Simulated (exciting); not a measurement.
## PbO (Litharge): the O K edge from the Bethe–Salpeter equation

How far do the exchange and direct terms reshape the O K edge of PbO (Litharge)?

Method: X-ray absorption, core-level Bethe-Salpeter equation, exchange and statically screened direct term, Tamm-Dancoff, all-electron LAPW+lo PBE, in exciting sodium.

The database entry behind the starting cell differs from later determinations by our own check (an axis about 0.4 % long against later determinations), so it need not match the best structure at ambient conditions.

### 1. Starting point

The structure is tetragonal, space group P4/nmm (No. 129). The conventional cell has a = 3.990 Å, b = 3.990 Å, c = 5.010 Å, α = 90.00°, β = 90.00°, γ = 90.00°. Pb has 4 O at 2.33 Å nearest. Nearest to O lie 4 Pb at 2.33 Å. Farther neighbours and most contacts between anions are not listed.

As a file:

```cif
data_structure
_symmetry_space_group_name_H-M 'P 1'
_symmetry_Int_Tables_number 1
_cell_length_a 3.9900
_cell_length_b 3.9900
_cell_length_c 5.0100
_cell_angle_alpha 90.000
_cell_angle_beta 90.000
_cell_angle_gamma 90.000
_cell_volume 79.76
loop_
_atom_site_label
_atom_site_type_symbol
_atom_site_fract_x
_atom_site_fract_y
_atom_site_fract_z
_atom_site_occupancy
Pb1 Pb 0.50000 0.00000 0.76000 1
Pb2 Pb 0.00000 0.50000 0.24000 1
O3 O 0.50000 0.50000 0.00000 1
O4 O 0.00000 0.00000 0.00000 1
```

Differences between curves are given as r.m.s. difference over r.m.s. height.

### 2. The self-consistent potential

The species files are the program's own, with muffin-tin radii set in the input.

Input file input.xml:

```
<input>
  <title>PbO</title>
  <structure speciespath="." autormt="false" epslat="1.0e-5">
    <crystal>
      <basevect>7.5400072359 0.0000000000 0.0000000000</basevect>
      <basevect>0.0000000000 7.5400072359 0.0000000000</basevect>
      <basevect>0.0000000000 0.0000000000 9.4675278826</basevect>
    </crystal>
    <species speciesfile="Pb.xml" rmt="2.240">
      <atom coord="0.5000000000 0.0000000000 0.7600000000"/>
      <atom coord="0.0000000000 0.5000000000 0.2400000000"/>
    </species>
    <species speciesfile="O.xml" rmt="2.030">
      <atom coord="0.5000000000 0.5000000000 0.0000000000"/>
      <atom coord="0.0000000000 0.0000000000 0.0000000000"/>
    </species>
  </structure>
  <groundstate do="fromscratch" xctype="GGA_PBE" ngridk="4 4 3" rgkmax="7" gmaxvr="14" nempty="8" swidth="0.001" maxscl="100" epsengy="1e-5"/>
</input>
```

Command:

```sh
OMP_NUM_THREADS=1 mpirun -n 2 exciting
```

Numbers of over 12 decimals in the logs are rounded to 6 here.

Log:

```text
EXCITING SODIUM started
********************************************************************************
* Ground-state run starting from atomic densities                              *
********************************************************************************
+ Starting initialization                                                      +
[... lattice and species ...]
 Spin treatment                             :    spin-unpolarised
 Number of Bravais lattice symmetries       :      16
[...]
valence-band maximum at    1      0.0000  0.0000  0.0000
     conduction-band minimum at    6      0.5000  0.5000  0.0000
+ Self-consistent loop stopped                                                 +
 STATE.OUT is written
********************************************************************************
* Groundstate module stopped                                                   *
********************************************************************************
 Total time spent (seconds)                 :        39.00
| EXCITING SODIUM stopped                                                      =
[key lines of the parts left out:]
Total energy                               :    -42007.83219103
Fermi energy                               :         0.19569078
```

The job ended after 40 s (2 MPI ranks of Arm Neoverse V2, shared host).

The mesh shows a gap of 1.20 eV. Core levels (Dirac, from the valence top):

| atom | level | energy (eV) |
| --- | --- | --- |
| O | 1s1/2 | -505.2 |

### 3. A richer basis for the empty states

Each species file gets more local orbitals, built from u and its energy derivative at 0.15 Ha and u at 0.9 Ha.

input.xml is that of step 2.

Input file SPECIES.xml, added lines:

```
<lo l="L">  <!-- L = 0, 1, 2, and 3 from Cs on -->
  <wf matchingOrder="0" trialEnergy="0.1500" searchE="false"/>
  <wf matchingOrder="1" trialEnergy="0.1500" searchE="false"/>
  <wf matchingOrder="0" trialEnergy="0.9000" searchE="false"/>
</lo>
```

Command:

```sh
OMP_NUM_THREADS=1 mpirun -n 2 exciting
```

Log:

```text
EXCITING SODIUM started
********************************************************************************
* Ground-state run starting from atomic densities                              *
********************************************************************************
+ Starting initialization                                                      +
[... lattice and species ...]
 Spin treatment                             :    spin-unpolarised
 Number of Bravais lattice symmetries       :      16
[...]
valence-band maximum at    1      0.0000  0.0000  0.0000
     conduction-band minimum at    6      0.5000  0.5000  0.0000
+ Self-consistent loop stopped                                                 +
 STATE.OUT is written
********************************************************************************
* Groundstate module stopped                                                   *
********************************************************************************
 Total time spent (seconds)                 :        47.18
| EXCITING SODIUM stopped                                                      =
[key lines of the parts left out:]
Total energy                               :    -42007.83469003
Fermi energy                               :         0.19596226
```

Run time: 48 s. Hardware: 2 MPI ranks.

Against the first ground state the total energy moves by -17 meV an atom and the gap by -0.03 eV.

### 4. Screening, kernels and BSE for O atom 3

The absorber has 4 Pb at 2.33 Å (tetrahedral, site symmetry -4m2).

Edit input.xml of step 3 so:

```diff
@@ -17,3 +17,20 @@
   </structure>
-  <groundstate do="fromscratch" xctype="GGA_PBE" ngridk="4 4 3" rgkmax="7" gmaxvr="14" nempty="8" swidth="0.001" maxscl="100" epsengy="1e-5"/>
+  <groundstate do="skip" xctype="GGA_PBE" ngridk="4 4 3" rgkmax="7" gmaxvr="14" nempty="8" swidth="0.001" maxscl="100" epsengy="1e-5"/>
+  <xs xstype="BSE" ngridk="4 4 3" ngridq="4 4 3" vkloff="0.097 0.273 0.493" rgkmax="7" nempty="32" gqmax="3" lmaxapwwf="5" lmaxemat="2" broad="0.01654" tevout="true">
+    <energywindow intv="18.160 19.777" points="439"/>
+    <screening screentype="full" nempty="55"/>
+    <BSE xas="true" xasspecies="2" xasatom="1" xasedge="K" bsetype="singlet" nstlxas="1 28"/>
+    <qpointset>
+      <qpoint>0 0 0</qpoint>
+    </qpointset>
+    <plan>
+      <doonly task="xsgeneigvec"/>
+      <doonly task="writepmatxs"/>
+      <doonly task="scrgeneigvec"/>
+      <doonly task="scrwritepmat"/>
+      <doonly task="screen"/>
+      <doonly task="scrcoulint"/>
+      <doonly task="exccoulint"/>
+    </plan>
+  </xs>
 </input>
```

Input file input.xml for the last start (plan only):

```
  <plan>
    <doonly task="bse"/>
  </plan>
```

Command:

```sh
OMP_NUM_THREADS=1 mpirun -n 2 exciting
OMP_NUM_THREADS=2 exciting
```

Log:

```text
| EXCITING SODIUM started for task xsgeneigvec ( 301)                          =
One-shot GS runs for BSE calculations
One-shot GS runs for k+qmt/2 grids
Info(xsgeneigvec): Generating eigenvectors for Q-point      1
Info(xsgeneigvec): Generation of eigenvectors finished
| EXCITING SODIUM started for task writepmatxs ( 320)                          =
Info(writepmatxs): Momentum matrix elements finished
| EXCITING SODIUM started for task scrgeneigvec ( 401)                         =
One-shot GS runs for BSE calculations
One-shot GS runs for k+qmt/2 grids
[...]
Info(setup_bse_block): Setting up RR part of hamiltonian
Info(setup_bse_block): Singlet spin state
Info(bse): Diagonalizing RR Hamiltonian (TDA)
Info(bse): Invoking Lapack routine ZHEEVR
      2688 eigen solutions found in the interval:
         i1=       1 i2=    2688
Info(bse): Writing excition energies and oscillator strengths to text file.
Info(makespectrum_dist): Making spectrum using formula for coupling with time reversed AR basis.
Info(makespectrum_dist): Using formalism for vanishing momentum transfer.
Info(writederived): Writing quantities derived from the macroscopic dielectric function.
Info(bselauncher): Spectrum finished for iqmt=  1
Info(bselauncher): All done for BSE type singlet
```

Elapsed: 18 min, on 2 MPI ranks.

Wall time by task: xsgeneigvec 9.9 s, writepmatxs 8.1 s, scrgeneigvec 7.6 s, scrwritepmat 4.3 s, screen 3.2 min, scrcoulint 4.6 min, exccoulint 9.7 min, bse 20 s.

The O K spectrum of O atom 3 (energy from the Kohn–Sham onset, core level to the lowest empty state found on the meshes used, 506.15 eV; the ground-state mesh sets it, and the shifted mesh has its lowest transition 0.51 eV above it; Im ε scaled to the maximum of the singlet run; cut below the end of the band set):

| E (eV) | isotropic | ε ⊥ c | ε ∥ c |
| --- | --- | --- | --- |
| -3.0 | 0.02 | 0.02 | 0.03 |
| -2.5 | 0.03 | 0.03 | 0.03 |
| -2.0 | 0.04 | 0.04 | 0.04 |
| -1.5 | 0.05 | 0.05 | 0.06 |
| -1.0 | 0.08 | 0.07 | 0.10 |
| -0.5 | 0.14 | 0.12 | 0.18 |
| 0.0 | 0.30 | 0.25 | 0.41 |
| 0.5 | 0.69 | 0.60 | 0.87 |
| 1.0 | 1.00 | 0.96 | 1.07 |
| 1.5 | 0.77 | 0.78 | 0.73 |
| 2.0 | 0.48 | 0.51 | 0.43 |
| 2.5 | 0.35 | 0.38 | 0.29 |
| 3.0 | 0.34 | 0.38 | 0.27 |
| 3.5 | 0.38 | 0.42 | 0.31 |
| 4.0 | 0.38 | 0.41 | 0.32 |
| 4.5 | 0.40 | 0.43 | 0.35 |
| 5.0 | 0.46 | 0.46 | 0.47 |
| 5.5 | 0.43 | 0.40 | 0.50 |
| 6.0 | 0.27 | 0.26 | 0.28 |
| 6.5 | 0.18 | 0.18 | 0.17 |
| 7.0 | 0.16 | 0.17 | 0.13 |
| 7.5 | 0.14 | 0.16 | 0.10 |
| 8.0 | 0.10 | 0.12 | 0.08 |
| 8.5 | 0.09 | 0.10 | 0.07 |
| 9.0 | 0.10 | 0.11 | 0.08 |
| 9.5 | 0.11 | 0.13 | 0.09 |
| 10.0 | 0.12 | 0.14 | 0.09 |
| 10.5 | 0.17 | 0.20 | 0.13 |
| 11.0 | 0.21 | 0.23 | 0.17 |
| 11.5 | 0.21 | 0.22 | 0.21 |
| 12.0 | 0.21 | 0.19 | 0.23 |
| 12.5 | 0.16 | 0.16 | 0.16 |
| 13.0 | 0.17 | 0.18 | 0.14 |
| 13.5 | 0.22 | 0.25 | 0.17 |
| 14.0 | 0.27 | 0.30 | 0.21 |
| 14.5 | 0.26 | 0.28 | 0.24 |
| 15.0 | 0.27 | 0.27 | 0.28 |
| 15.5 | 0.23 | 0.20 | 0.28 |
| 16.0 | 0.20 | 0.17 | 0.27 |
| 16.5 | 0.17 | 0.14 | 0.22 |
| 17.0 | 0.13 | 0.11 | 0.18 |
| 17.5 | 0.10 | 0.09 | 0.12 |
| 18.0 | 0.08 | 0.07 | 0.09 |
| 18.5 | 0.07 | 0.07 | 0.07 |
| 19.0 | 0.10 | 0.11 | 0.08 |

Maxima (height): 1.0 eV (1.00), 5.2 eV (0.48), 11.7 eV (0.21) and 14.9 eV (0.28).

The Hamiltonian has 2688 rows. The lowest groups of eigenvalues and the brightest ones, on the scale above (the program counts from the shifted mesh's onset, 0.51 eV higher). Core spinors bring spin-forbidden partners, so dark means forbidden by spin or by symmetry, and the shifted mesh splits states that symmetry would keep together:

| energy (eV) | states within 10 meV | relative strength |
| --- | --- | --- |
| 0.071 | 2 | 0.068 |
| 0.136 | 2 | 0.011 |
| 0.185 | 2 | 0.54 |
| 0.217 | 2 | 0.015 |
| 0.567 | 2 | 0.72 |
| 0.627 | 2 | 0.64 |
| 0.684 | 2 | 1.00 |
| 0.711 | 2 | 0.84 |
| 0.938 | 2 | 0.76 |
| 1.055 | 2 | 0.95 |
| 1.084 | 2 | 0.93 |
| 1.155 | 2 | 0.72 |

### 5. Independent particles

Edit input.xml of step 4 so:

```diff
@@ -21,3 +21,3 @@
     <screening screentype="full" nempty="55"/>
-    <BSE xas="true" xasspecies="2" xasatom="1" xasedge="K" bsetype="singlet" nstlxas="1 28"/>
+    <BSE xas="true" xasspecies="2" xasatom="1" xasedge="K" bsetype="IP" nstlxas="1 28"/>
     <qpointset>
@@ -26,9 +26,3 @@
     <plan>
-      <doonly task="xsgeneigvec"/>
-      <doonly task="writepmatxs"/>
-      <doonly task="scrgeneigvec"/>
-      <doonly task="scrwritepmat"/>
-      <doonly task="screen"/>
-      <doonly task="scrcoulint"/>
-      <doonly task="exccoulint"/>
+      <doonly task="bse"/>
     </plan>
```

Command:

```sh
OMP_NUM_THREADS=2 exciting
```

Log:

```text
| EXCITING SODIUM started for task bse ( 445)                                  =
Info(bselauncher): Init time:    1.138526
Info(bselauncher): Setting up and diagonalizing BSE Hamiltonian.
Info(bselauncher): Using momentum transfer vectors from list :   1 to  1
Info(bselauncher): Distributing qmt-points over   1 processes.
Info(bselauncher): BSE type: IP
Info(bselauncher): Momentum transfer list index: iqmt=  1
Info(bselauncher): Momentum transfer: vqmtl=   0.000   0.000   0.000
Info(bse): Inspecting occupations...
Info(setranges_modxs): Number of non-reduced k-points:       48
[...]
highest unoccupied state:  48
  Opening gap with a scissor of:      0.000/H      0.000/eV
Info(select_transitions): Number of participating transitions:    2688
Info(bse): Selecting transitions...
Info(bse):bsegap (eV):   506.659937
Info(bse): IP requested, nothing much to do
Info(bse): Writing excition energies and oscillator strengths to text file.
Info(makespectrum_dist): Making spectrum using formula for coupling with time reversed AR basis.
Info(makespectrum_dist): Using formalism for vanishing momentum transfer.
Info(writederived): Writing quantities derived from the macroscopic dielectric function.
Info(bselauncher): Spectrum finished for iqmt=  1
Info(bselauncher): All done for BSE type IP
```

It took 3 s on 2 threads.

Maxima (height): 2.2 eV (0.56), 6.1 eV (0.65), 12.4 eV (0.23) and 15.5 eV (0.35). The spectrum differs from the singlet run by 63 % r.m.s. Moving the earlier curve by +1.2 eV leaves 34 %. The highest maximum lies at 6.1 eV (0.65), against 1.0 eV (1.00).

### 6. Exchange alone

Edit input.xml of step 5 so:

```diff
@@ -21,3 +21,3 @@
     <screening screentype="full" nempty="55"/>
-    <BSE xas="true" xasspecies="2" xasatom="1" xasedge="K" bsetype="IP" nstlxas="1 28"/>
+    <BSE xas="true" xasspecies="2" xasatom="1" xasedge="K" bsetype="RPA" nstlxas="1 28"/>
     <qpointset>
```

Command:

```sh
OMP_NUM_THREADS=2 exciting
```

Log:

```text
| EXCITING SODIUM started for task bse ( 445)                                  =
Info(bselauncher): Init time:    1.138209
Info(bselauncher): Setting up and diagonalizing BSE Hamiltonian.
Info(bselauncher): Using momentum transfer vectors from list :   1 to  1
Info(bselauncher): Distributing qmt-points over   1 processes.
Info(bselauncher): BSE type: RPA
Info(bselauncher): Momentum transfer list index: iqmt=  1
Info(bselauncher): Momentum transfer: vqmtl=   0.000   0.000   0.000
Info(bse): Inspecting occupations...
Info(setranges_modxs): Number of non-reduced k-points:       48
[...]
Info(setup_bse_block): Setting up RR part of hamiltonian
Info(setup_bse_block): Using RPA approximation
Info(bse): Diagonalizing RR Hamiltonian (TDA)
Info(bse): Invoking Lapack routine ZHEEVR
      2688 eigen solutions found in the interval:
         i1=       1 i2=    2688
Info(bse): Writing excition energies and oscillator strengths to text file.
Info(makespectrum_dist): Making spectrum using formula for coupling with time reversed AR basis.
Info(makespectrum_dist): Using formalism for vanishing momentum transfer.
Info(writederived): Writing quantities derived from the macroscopic dielectric function.
Info(bselauncher): Spectrum finished for iqmt=  1
Info(bselauncher): All done for BSE type RPA
```

Run time: 21 s. Hardware: 2 threads.

Maxima (height): 2.2 eV (0.54), 6.1 eV (0.65), 12.4 eV (0.23) and 15.5 eV (0.36). The spectrum differs from the independent-particle run by 3 % r.m.s.

### 7. Broadening

Changed against the first singlet run: half width (eV) from 0.45 to 1.35.

Edit input.xml of step 6 so:

```diff
@@ -18,6 +18,6 @@
   <groundstate do="skip" xctype="GGA_PBE" ngridk="4 4 3" rgkmax="7" gmaxvr="14" nempty="8" swidth="0.001" maxscl="100" epsengy="1e-5"/>
-  <xs xstype="BSE" ngridk="4 4 3" ngridq="4 4 3" vkloff="0.097 0.273 0.493" rgkmax="7" nempty="32" gqmax="3" lmaxapwwf="5" lmaxemat="2" broad="0.01654" tevout="true">
+  <xs xstype="BSE" ngridk="4 4 3" ngridq="4 4 3" vkloff="0.097 0.273 0.493" rgkmax="7" nempty="32" gqmax="3" lmaxapwwf="5" lmaxemat="2" broad="0.04961" tevout="true">
     <energywindow intv="18.160 19.777" points="439"/>
     <screening screentype="full" nempty="55"/>
-    <BSE xas="true" xasspecies="2" xasatom="1" xasedge="K" bsetype="RPA" nstlxas="1 28"/>
+    <BSE xas="true" xasspecies="2" xasatom="1" xasedge="K" bsetype="singlet" nstlxas="1 28"/>
     <qpointset>
```

Command:

```sh
OMP_NUM_THREADS=2 exciting
```

Log:

```text
| EXCITING SODIUM started for task bse ( 445)                                  =
Info(bselauncher): Init time:    1.139718
Info(bselauncher): Setting up and diagonalizing BSE Hamiltonian.
Info(bselauncher): Using momentum transfer vectors from list :   1 to  1
Info(bselauncher): Distributing qmt-points over   1 processes.
Info(bselauncher): BSE type: singlet
Info(bselauncher): Momentum transfer list index: iqmt=  1
Info(bselauncher): Momentum transfer: vqmtl=   0.000   0.000   0.000
Info(bse): Inspecting occupations...
[...]
Info(setup_bse_block): Setting up RR part of hamiltonian
Info(setup_bse_block): Singlet spin state
Info(bse): Diagonalizing RR Hamiltonian (TDA)
Info(bse): Invoking Lapack routine ZHEEVR
      2688 eigen solutions found in the interval:
         i1=       1 i2=    2688
Info(bse): Writing excition energies and oscillator strengths to text file.
Info(makespectrum_dist): Making spectrum using formula for coupling with time reversed AR basis.
Info(makespectrum_dist): Using formalism for vanishing momentum transfer.
Info(writederived): Writing quantities derived from the macroscopic dielectric function.
Info(bselauncher): Spectrum finished for iqmt=  1
Info(bselauncher): All done for BSE type singlet
```

It took 21 s on 2 threads.

Against the singlet run the r.m.s. difference is 33 %. The highest maximum lies at 1.1 eV (0.51), against 1.0 eV (1.00). Only the width of each line changes; the area stays. A table step wider than the lines misses their tops.

| E (eV) | first run | this run |
| --- | --- | --- |
| -9.0 | 0.00 | 0.01 |
| -8.0 | 0.01 | 0.02 |
| -7.0 | 0.01 | 0.02 |
| -6.0 | 0.01 | 0.03 |
| -5.0 | 0.01 | 0.03 |
| -4.0 | 0.02 | 0.05 |
| -3.0 | 0.02 | 0.06 |
| -2.0 | 0.04 | 0.10 |
| -1.0 | 0.08 | 0.18 |
| 0.0 | 0.30 | 0.34 |
| 1.0 | 1.00 | 0.51 |
| 2.0 | 0.48 | 0.45 |
| 3.0 | 0.34 | 0.37 |
| 4.0 | 0.38 | 0.35 |
| 5.0 | 0.46 | 0.34 |
| 6.0 | 0.27 | 0.27 |
| 7.0 | 0.16 | 0.19 |
| 8.0 | 0.10 | 0.15 |
| 9.0 | 0.10 | 0.14 |
| 10.0 | 0.12 | 0.15 |
| 11.0 | 0.21 | 0.18 |
| 12.0 | 0.21 | 0.18 |
| 13.0 | 0.17 | 0.19 |
| 14.0 | 0.27 | 0.21 |
| 15.0 | 0.27 | 0.21 |
| 16.0 | 0.20 | 0.18 |
| 17.0 | 0.13 | 0.14 |
| 18.0 | 0.08 | 0.11 |
| 19.0 | 0.10 | 0.10 |

[end of part 1 of 2]

[Banner, clock and machine lines of the logs are left out without a mark of their own.]

[Logs are printed without paths, hosts, clocks, repeated set-up lines and the standing remarks that a program may print on its own settings, such as how far it seeks lower states.]

[Hosts, paths, dates, database ids (printed as entryN), source tags and the programs' standing remarks are cut or masked in the printed files.]
